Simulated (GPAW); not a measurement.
## C(111), 5 bilayers, H below, CH3 above: work function by functional and basis

Wanted: work functions and dipole of C(111), 5 bilayers, H below, CH3 above, with the cost of each level. Where a layer proves gapped, the work function hangs on where the smearing puts the Fermi level, and the band edges take its place.

Program: GPAW 26.7.0. Level of theory: GPAW, PAW setups; slab in vacuum, relaxation, in the first sound run; inputs show where later runs differ. Results are calculated unless marked as measured.

## Step 1: The starting structure

The cell holds 15 atoms: 4 H and 11 C. Its edges and angles: a = 2.524 Å, b = 2.524 Å, c = 25.770 Å, α = 90.0°, β = 90.0°, γ = 120.0°. Vacuum lies along c.

## Step 2: Relaxing the atoms

The atoms are relaxed first, since the surface dipole, and with it the work function, follows the positions of the outer layers.

run.py reads:

```python
import json
import numpy as np
from ase import Atoms
from ase.constraints import FixAtoms
from ase.optimize import BFGS
from gpaw import GPAW, PW

slab = Atoms(
    ['H', 'C', 'C', 'C', 'C', 'C', 'C', 'C', 'C', 'C', 'C', 'C', 'H', 'H', 'H'],
    positions=[
        [0.00000, 0.00000, 7.00000],
        [0.00000, 0.00000, 8.10000],
        [0.00000, 1.45745, 8.61529],
        [0.00000, 1.45745, 10.16114],
        [1.26219, 0.72872, 10.67643],
        [1.26219, 0.72872, 12.22228],
        [0.00000, 0.00000, 12.73757],
        [0.00000, 0.00000, 14.28342],
        [0.00000, 1.45745, 14.79871],
        [0.00000, 1.45745, 16.34456],
        [1.26219, 0.72872, 16.85985],
        [1.26219, 0.72872, 18.39985],
        [1.26219, 1.75872, 18.76985],
        [2.15419, 0.21372, 18.76985],
        [0.37018, 0.21372, 18.76985]],
    cell=[[2.52437, 0.0, 0.0], [-1.26219, 2.18617, 0.0], [0.0, 0.0, 25.76985]],
    pbc=[True, True, False])

slab.calc = GPAW(mode=PW(500), xc='PBE', kpts={'size': (14, 14, 1), 'gamma': True},
                 occupations={'name': 'fermi-dirac', 'width': 0.1}, nbands='160%',
                 convergence={'density': 1e-05}, maxiter=200,
                 poissonsolver={'dipolelayer': 'xy'},
                 symmetry={'tolerance': 1e-3}, txt='slab.txt')
result = {}
slab.set_constraint(FixAtoms([]))
path = []
opt = BFGS(slab, maxstep=0.2)
opt.attach(lambda: path.append((slab.get_potential_energy(), slab.positions.tolist(), slab.get_forces().tolist())))
result['relaxed'] = bool(opt.run(fmax=0.03, steps=40))
result['path'] = path
energy = slab.get_potential_energy()
fermi = slab.calc.get_fermi_level()
v = slab.calc.get_electrostatic_potential().mean((0, 1)) - fermi
n = slab.calc.get_pseudo_density().mean((0, 1))
L = slab.cell[2, 2]
z = np.arange(len(v)) * L / len(v)
low, high = slab.positions[:, 2].min(), slab.positions[:, 2].max()
below, above = np.interp([low - 4.8, high + 4.8], z, v)
slopes = [np.interp(x, z, np.gradient(v, z)) for x in (low - 4.8, high + 4.8)]
eps = np.array([[slab.calc.get_eigenvalues(k, s) for k in range(len(slab.calc.get_ibz_k_points()))]
                for s in range(slab.calc.get_number_of_spins())]) - fermi
top, bottom = eps[eps < 0].max(), eps[eps > 0].min()
dipole = slab.get_dipole_moment()[2]
print(f'energy {energy:.4f} eV, Fermi level {fermi:.4f} eV, dipole {dipole:.5f} e A')
print(f'potential 4.8 A off the faces, from the Fermi level: lower {below:.4f} eV, upper {above:.4f} eV')
print(f'slope of the potential there: lower {slopes[0]:.5f}, upper {slopes[1]:.5f} eV/A')
print(f'nearest levels on the mesh: {top:.4f} and {bottom:.4f} eV')
print('magnetic moment', round(slab.get_magnetic_moment(), 3))
result.update(energy=energy, fermi=fermi, dipole=dipole, below=below, above=above, slopes=slopes, edges=[top, bottom],
              z=z.tolist(), v=v.tolist(), n=n.tolist(), positions=slab.positions.tolist(),
              forces=slab.get_forces(apply_constraint=False).tolist(), moments=slab.get_magnetic_moments().tolist())
json.dump(result, open('result.json', 'w'))
```

Launch:

```
$ OMP_NUM_THREADS=1 OPENBLAS_NUM_THREADS=1 python run.py
```

Log:

```text
Step          Energy          fmax
BFGS:    0     -105.510629       13.932569
BFGS:    1     -108.183005        9.130835
BFGS:    2     -108.909315        2.001772
BFGS:    3     -108.983597        0.808491
BFGS:    4     -109.043566        0.485236
BFGS:    5     -109.055552        0.333745
BFGS:    6     -109.065896        0.220800
BFGS:    7     -109.071482        0.194346
BFGS:    8     -109.074947        0.140752
BFGS:    9     -109.076937        0.114143
BFGS:   10     -109.078505        0.097437
BFGS:   11     -109.079726        0.088674
BFGS:   12     -109.080694        0.096948
BFGS:   13     -109.081688        0.115359
BFGS:   14     -109.082785        0.111524
BFGS:   15     -109.083672        0.075417
BFGS:   16     -109.084059        0.033785
BFGS:   17     -109.084139        0.011179
energy -109.0829 eV, Fermi level 5.0379 eV, dipole 0.03370 e A
potential 4.8 A off the faces, from the Fermi level: lower 2.3469 eV, upper 1.2289 eV
slope of the potential there: lower -0.00104, upper 0.00619 eV/A
nearest levels on the mesh: -0.2525 and 0.2166 eV
magnetic moment 0.0
```

The job ended after 44 min (1 thread of Arm Neoverse N1, shared host; peak memory 0.27 GiB).

Step by step:

| step | energy less that of the first step (eV) | largest force (eV/Å) |
| --- | --- | --- |
| 1 | 0.0000 | 13.9326 |
| 2 | -2.6725 | 9.1308 |
| 3 | -3.3985 | 2.0018 |
| 4 | -3.4729 | 0.8085 |
| 5 | -3.5325 | 0.4852 |
| 6 | -3.5442 | 0.3337 |
| 7 | -3.5543 | 0.2208 |
| 8 | -3.5598 | 0.1943 |
| 9 | -3.5633 | 0.1408 |
| 10 | -3.5653 | 0.1141 |
| 11 | -3.5669 | 0.0974 |
| 12 | -3.5681 | 0.0887 |
| 13 | -3.5690 | 0.0969 |
| 14 | -3.5700 | 0.1154 |
| 15 | -3.5710 | 0.1115 |
| 16 | -3.5719 | 0.0754 |
| 17 | -3.5723 | 0.0338 |
| 18 | -3.5724 | 0.0112 |

The atoms that moved most (Å):

| atom | dx | dy | dz | length |
| --- | --- | --- | --- | --- |
| H13 | 0.000 | -0.204 | 0.131 | 0.243 |
| H14 | -0.177 | 0.102 | 0.131 | 0.243 |
| H15 | 0.177 | 0.102 | 0.131 | 0.243 |
| C12 | 0.000 | 0.000 | -0.070 | 0.070 |
| C3 | 0.000 | 0.000 | -0.042 | 0.042 |
| C5 | 0.000 | 0.000 | -0.034 | 0.034 |
| C4 | 0.000 | 0.000 | -0.034 | 0.034 |
| C6 | 0.000 | 0.000 | -0.032 | 0.032 |

This step gave:

```yaml
dipole_along_the_normal: 0.03370 e·Å
levels_nearest_the_fermi_level_on_the_mesh: -0.2525, 0.2166 eV from the Fermi level
upper_work_function: 1.229 eV
lower_work_function: 2.347 eV
upper_ionisation_energy: 1.481 eV
```

Table of electrostatic potential energy of an electron (without an applied field's), less the Fermi level, planar mean by z:

| z (Å) | electrostatic potential energy of an electron (without an applied field's), less the Fermi level, planar mean (eV) |
| --- | --- |
| 0.0 | 1.79 |
| 0.5 | 2.35 |
| 1.0 | 2.35 |
| 1.5 | 2.35 |
| 2.0 | 2.35 |
| 2.5 | 2.35 |
| 3.0 | 2.35 |
| 3.5 | 2.35 |
| 4.0 | 2.34 |
| 4.5 | 2.34 |
| 5.0 | 2.32 |
| 5.5 | 2.27 |
| 6.0 | 2.03 |
| 6.5 | 0.955 |
| 7.0 | -2.11 |
| 7.5 | -3.12 |
| 8.0 | -19.7 |
| 8.5 | -23.2 |
| 9.0 | -7.12 |
| 9.5 | -3.27 |
| 10.0 | -18.1 |
| 10.5 | -22.6 |
| 11.0 | -9.12 |
| 11.5 | -2.76 |
| 12.0 | -15.6 |
| 12.5 | -22.5 |
| 13.0 | -11.4 |
| 13.5 | -2.54 |
| 14.0 | -13.1 |
| 14.5 | -22.4 |
| 15.0 | -13.9 |
| 15.5 | -2.58 |
| 16.0 | -10.6 |
| 16.5 | -22.3 |
| 17.0 | -16.5 |
| 17.5 | -2.67 |
| 18.0 | -8.04 |
| 18.5 | -15.1 |
| 19.0 | -10.5 |
| 19.5 | -0.878 |
| 20.0 | 0.786 |
| 20.5 | 1.07 |
| 21.0 | 1.15 |
| 21.5 | 1.18 |
| 22.0 | 1.20 |
| 22.5 | 1.21 |
| 23.0 | 1.22 |
| 23.5 | 1.23 |
| 24.0 | 1.23 |
| 24.5 | 1.23 |
| 25.0 | 1.23 |
| 25.5 | 1.39 |

The pseudo valence density, planar mean oscillates, so the rows of the table below give means over windows of 2.1 Å about each position, cut where the curve ends. Its maxima inside the range that stand out by 2 % of the span (Å: e/Å³): 8.4: 1.09, 10.3: 1.08, 12.4: 1.09, 14.5: 1.10, 16.6: 1.09, 18.7: 1.02. Its minima: 9.4: 0.389, 11.5: 0.392, 13.6: 0.398, 15.5: 0.399, 17.6: 0.400.

Pseudo valence density, planar mean against z; means over each step:

| z (Å) | pseudo valence density, planar mean (e/Å³) |
| --- | --- |
| 3.15 | 1.7e-5 |
| 5.25 | 0.00613 |
| 7.35 | 0.463 |
| 9.45 | 0.711 |
| 11.55 | 0.708 |
| 13.65 | 0.708 |
| 15.75 | 0.707 |
| 17.85 | 0.676 |
| 19.95 | 0.162 |
| 22.05 | 2.2e-4 |
| 24.15 | 3.0e-5 |

The relaxation lowered the energy of the cell by 3.57 eV (energies extrapolated to zero smearing; the optimiser's log prints free energies). The largest force left on a free atom is 0.011 eV/Å.

## Step 3: Plane waves, PBE

The work function is the vacuum plateau of the electrostatic potential less the Fermi level; a dipole layer lets the two faces have plateaus of their own.

This step: GPAW, PAW setups; slab in vacuum (GPAW 26.7.0).

run.py, as its differences from that of step 2:

```diff
@@ -3,4 +3,2 @@
 from ase import Atoms
-from ase.constraints import FixAtoms
-from ase.optimize import BFGS
 from gpaw import GPAW, PW
@@ -10,17 +8,17 @@
     positions=[
-        [0.00000, 0.00000, 7.00000],
-        [0.00000, 0.00000, 8.10000],
-        [0.00000, 1.45745, 8.61529],
-        [0.00000, 1.45745, 10.16114],
-        [1.26219, 0.72872, 10.67643],
-        [1.26219, 0.72872, 12.22228],
-        [0.00000, 0.00000, 12.73757],
-        [0.00000, 0.00000, 14.28342],
-        [0.00000, 1.45745, 14.79871],
-        [0.00000, 1.45745, 16.34456],
-        [1.26219, 0.72872, 16.85985],
-        [1.26219, 0.72872, 18.39985],
-        [1.26219, 1.75872, 18.76985],
-        [2.15419, 0.21372, 18.76985],
-        [0.37018, 0.21372, 18.76985]],
+        [-0.00000, -0.00000, 6.97487],
+        [0.00000, 0.00000, 8.08527],
+        [0.00000, 1.45745, 8.57324],
+        [0.00000, 1.45745, 10.12745],
+        [1.26219, 0.72872, 10.64244],
+        [1.26219, 0.72872, 12.19051],
+        [0.00000, -0.00000, 12.70602],
+        [-0.00000, 0.00000, 14.25266],
+        [0.00000, 1.45745, 14.76843],
+        [0.00000, 1.45745, 16.31411],
+        [1.26219, 0.72872, 16.83319],
+        [1.26219, 0.72872, 18.33024],
+        [1.26219, 1.55452, 18.90124],
+        [1.97734, 0.31582, 18.90124],
+        [0.54702, 0.31582, 18.90124]],
     cell=[[2.52437, 0.0, 0.0], [-1.26219, 2.18617, 0.0], [0.0, 0.0, 25.76985]],
@@ -34,8 +32,2 @@
 result = {}
-slab.set_constraint(FixAtoms([]))
-path = []
-opt = BFGS(slab, maxstep=0.2)
-opt.attach(lambda: path.append((slab.get_potential_energy(), slab.positions.tolist(), slab.get_forces().tolist())))
-result['relaxed'] = bool(opt.run(fmax=0.03, steps=40))
-result['path'] = path
 energy = slab.get_potential_energy()
```

Log:

```text
energy -109.0829 eV, Fermi level 5.0384 eV, dipole 0.03360 e A
potential 4.8 A off the faces, from the Fermi level: lower 2.3462 eV, upper 1.2280 eV
slope of the potential there: lower -0.00101, upper 0.00611 eV/A
nearest levels on the mesh: -0.2524 and 0.2166 eV
magnetic moment 0.0
```

It took 2.8 min on 1 thread; peak memory 0.26 GiB.

This step gave:

```
dipole along the normal                    : 0.03360 e·Å
levels nearest the Fermi level on the mesh : -0.2524, 0.2166 eV from the Fermi level
upper work function                        : 1.228 eV
lower work function                        : 2.346 eV
upper ionisation energy                    : 1.480 eV
```

Electrostatic potential energy of an electron (without an applied field's), less the Fermi level, planar mean against z:

| z (Å) | electrostatic potential energy of an electron (without an applied field's), less the Fermi level, planar mean (eV) |
| --- | --- |
| 0.0 | 1.79 |
| 0.5 | 2.35 |
| 1.0 | 2.35 |
| 1.5 | 2.35 |
| 2.0 | 2.35 |
| 2.5 | 2.35 |
| 3.0 | 2.35 |
| 3.5 | 2.34 |
| 4.0 | 2.34 |
| 4.5 | 2.34 |
| 5.0 | 2.32 |
| 5.5 | 2.27 |
| 6.0 | 2.03 |
| 6.5 | 0.955 |
| 7.0 | -2.11 |
| 7.5 | -3.12 |
| 8.0 | -19.7 |
| 8.5 | -23.2 |
| 9.0 | -7.12 |
| 9.5 | -3.27 |
| 10.0 | -18.1 |
| 10.5 | -22.6 |
| 11.0 | -9.12 |
| 11.5 | -2.76 |
| 12.0 | -15.6 |
| 12.5 | -22.5 |
| 13.0 | -11.4 |
| 13.5 | -2.54 |
| 14.0 | -13.1 |
| 14.5 | -22.4 |
| 15.0 | -13.9 |
| 15.5 | -2.58 |
| 16.0 | -10.6 |
| 16.5 | -22.3 |
| 17.0 | -16.5 |
| 17.5 | -2.67 |
| 18.0 | -8.04 |
| 18.5 | -15.1 |
| 19.0 | -10.5 |
| 19.5 | -0.878 |
| 20.0 | 0.786 |
| 20.5 | 1.07 |
| 21.0 | 1.15 |
| 21.5 | 1.18 |
| 22.0 | 1.20 |
| 22.5 | 1.21 |
| 23.0 | 1.22 |
| 23.5 | 1.23 |
| 24.0 | 1.23 |
| 24.5 | 1.23 |
| 25.0 | 1.23 |
| 25.5 | 1.38 |

Table of pseudo valence density, planar mean by z:

| z (Å) | pseudo valence density, planar mean (e/Å³) |
| --- | --- |
| 4.0 | 5.4e-5 |
| 4.5 | 2.0e-4 |
| 5.0 | 7.9e-4 |
| 5.5 | 0.00334 |
| 6.0 | 0.0158 |
| 6.5 | 0.0739 |
| 7.0 | 0.258 |
| 7.5 | 0.421 |
| 8.0 | 0.861 |
| 8.5 | 1.01 |
| 9.0 | 0.536 |
| 9.5 | 0.422 |
| 10.0 | 0.798 |
| 10.5 | 1.06 |
| 11.0 | 0.584 |
| 11.5 | 0.406 |
| 12.0 | 0.732 |
| 12.5 | 1.06 |
| 13.0 | 0.634 |
| 13.5 | 0.400 |
| 14.0 | 0.674 |
| 14.5 | 1.09 |
| 15.0 | 0.694 |
| 15.5 | 0.400 |
| 16.0 | 0.616 |
| 16.5 | 1.06 |
| 17.0 | 0.747 |
| 17.5 | 0.419 |
| 18.0 | 0.532 |
| 18.5 | 0.922 |
| 19.0 | 0.782 |
| 19.5 | 0.160 |
| 20.0 | 0.0232 |
| 20.5 | 0.00363 |
| 21.0 | 7.7e-4 |
| 21.5 | 2.9e-4 |
| 22.0 | 1.5e-4 |
| 22.5 | 9.9e-5 |

The layer is gapped, so the Fermi level lies somewhere inside the gap, set by smearing and numerics, and these work functions are no property of the material; the band edges below the vacuum level are. The potential is flat to 0.006 eV/Å where it is read, so the vacuum is wide enough.

## Step 4: Self-consistent run: xc = "RPBE"

The same geometry under RPBE, to see how far the functional moves the levels against the vacuum.

run.py, as its differences from that of step 3:

```diff
@@ -26,3 +26,3 @@
 
-slab.calc = GPAW(mode=PW(500), xc='PBE', kpts={'size': (14, 14, 1), 'gamma': True},
+slab.calc = GPAW(mode=PW(500), xc='RPBE', kpts={'size': (14, 14, 1), 'gamma': True},
                  occupations={'name': 'fermi-dirac', 'width': 0.1}, nbands='160%',
```

Log:

```text
energy -103.3946 eV, Fermi level 5.0347 eV, dipole 0.02851 e A
potential 4.8 A off the faces, from the Fermi level: lower 2.3238 eV, upper 1.3694 eV
slope of the potential there: lower -0.00151, upper 0.01175 eV/A
nearest levels on the mesh: -0.1897 and 0.1518 eV
magnetic moment 0.0
```

Elapsed: 4.6 min, on 1 thread; peak memory 0.27 GiB.

Numbers from this step:

| Property | Result |
| --- | --- |
| dipole along the normal | 0.02851 e·Å |
| levels nearest the Fermi level on the mesh | -0.1897, 0.1518 eV from the Fermi level |
| upper work function | 1.369 eV |
| lower work function | 2.324 eV |

Table of electrostatic potential energy of an electron (without an applied field's), less the Fermi level, planar mean by z:

z (Å), electrostatic potential energy of an electron (without an applied field's), less the Fermi level, planar mean (eV) and a bar from the least value:
```
      0.0        1.9 #############################
      0.5        2.3 ##############################
      1.0        2.3 ##############################
      1.5        2.3 ##############################
      2.0        2.3 ##############################
      2.5        2.3 ##############################
      3.0        2.3 ##############################
      3.5        2.3 ##############################
      4.0        2.3 ##############################
      4.5        2.3 ##############################
      5.0        2.3 ##############################
      5.5        2.2 ##############################
      6.0        2.0 ##############################
      6.5        0.9 ############################
      7.0       -2.1 #########################
      7.5       -3.1 ########################
      8.0      -19.8 ####
      8.5      -23.2 
      9.0       -7.2 ###################
      9.5       -3.3 #######################
     10.0      -18.2 ######
     10.5      -22.7 #
     11.0       -9.2 #################
     11.5       -2.8 ########################
     12.0      -15.7 #########
     12.5      -22.5 #
     13.0      -11.5 ##############
     13.5       -2.6 ########################
     14.0      -13.1 ############
     14.5      -22.4 #
     15.0      -14.0 ###########
     15.5       -2.6 ########################
     16.0      -10.7 ###############
     16.5      -22.4 #
     17.0      -16.5 ########
     17.5       -2.7 ########################
     18.0       -8.1 ##################
     18.5      -15.1 ##########
     19.0      -10.4 ###############
     19.5       -0.9 ##########################
     20.0        0.8 ############################
     20.5        1.1 #############################
     21.0        1.2 #############################
     21.5        1.3 #############################
     22.0        1.3 #############################
     22.5        1.3 #############################
     23.0        1.4 #############################
     23.5        1.4 #############################
     24.0        1.4 #############################
     24.5        1.4 #############################
     25.0        1.4 #############################
     25.5        1.5 #############################
```

The pseudo valence density, planar mean oscillates, so the rows of the table below give means over windows of 2.1 Å about each position, cut where the curve ends. Its maxima inside the range that stand out by 2 % of the span (Å: e/Å³): 8.4: 1.09, 10.3: 1.08, 12.4: 1.09, 14.5: 1.10, 16.6: 1.09, 18.7: 1.03. Its minima: 9.4: 0.389, 11.5: 0.392, 13.6: 0.398, 15.5: 0.399, 17.6: 0.400.

Pseudo valence density, planar mean against z; means over each step:

| z (Å) | pseudo valence density, planar mean (e/Å³) |
| --- | --- |
| 3.15 | 1.9e-5 |
| 5.25 | 0.00607 |
| 7.35 | 0.463 |
| 9.45 | 0.711 |
| 11.55 | 0.708 |
| 13.65 | 0.708 |
| 15.75 | 0.707 |
| 17.85 | 0.676 |
| 19.95 | 0.162 |
| 22.05 | 3.1e-4 |
| 24.15 | 5.5e-5 |

Force by atom:

| atom | x (eV/Å) | y (eV/Å) | z (eV/Å) | size |
| --- | --- | --- | --- | --- |
| H1 | 0.000 | 0.000 | -0.006 | 0.006 |
| C2 | 0.000 | 0.000 | -0.186 | 0.186 |
| C3 | 0.000 | 0.000 | -0.013 | 0.013 |
| C4 | 0.000 | 0.000 | 0.003 | 0.003 |
| C5 | 0.000 | 0.000 | 0.003 | 0.003 |
| C6 | 0.000 | 0.000 | -0.012 | 0.012 |
| C7 | 0.000 | 0.000 | -0.011 | 0.011 |
| C8 | 0.000 | 0.000 | 0.003 | 0.003 |
| C9 | 0.000 | 0.000 | 0.009 | 0.009 |
| C10 | 0.000 | 0.000 | 0.004 | 0.004 |
| C11 | 0.000 | 0.000 | 0.007 | 0.007 |
| C12 | 0.000 | 0.000 | 0.171 | 0.171 |
| H13 | 0.000 | -0.015 | 0.009 | 0.018 |
| H14 | -0.013 | 0.008 | 0.009 | 0.018 |
| H15 | 0.013 | 0.008 | 0.009 | 0.018 |

The highest filled level lies 0.190 eV under the Fermi level, so the ionisation energy from the upper face is 1.369 + 0.190 = 1.559 eV, against 1.480 eV in the base run.

(Continued in part 2 of 2.)

[Logs are printed without paths, hosts, clocks, repeated set-up lines and the standing remarks that a program may print on its own settings, such as how far it seeks lower states.]

[Hosts, paths, dates, database ids (printed as entryN), source tags and the programs' standing remarks are cut or masked in the printed files.]
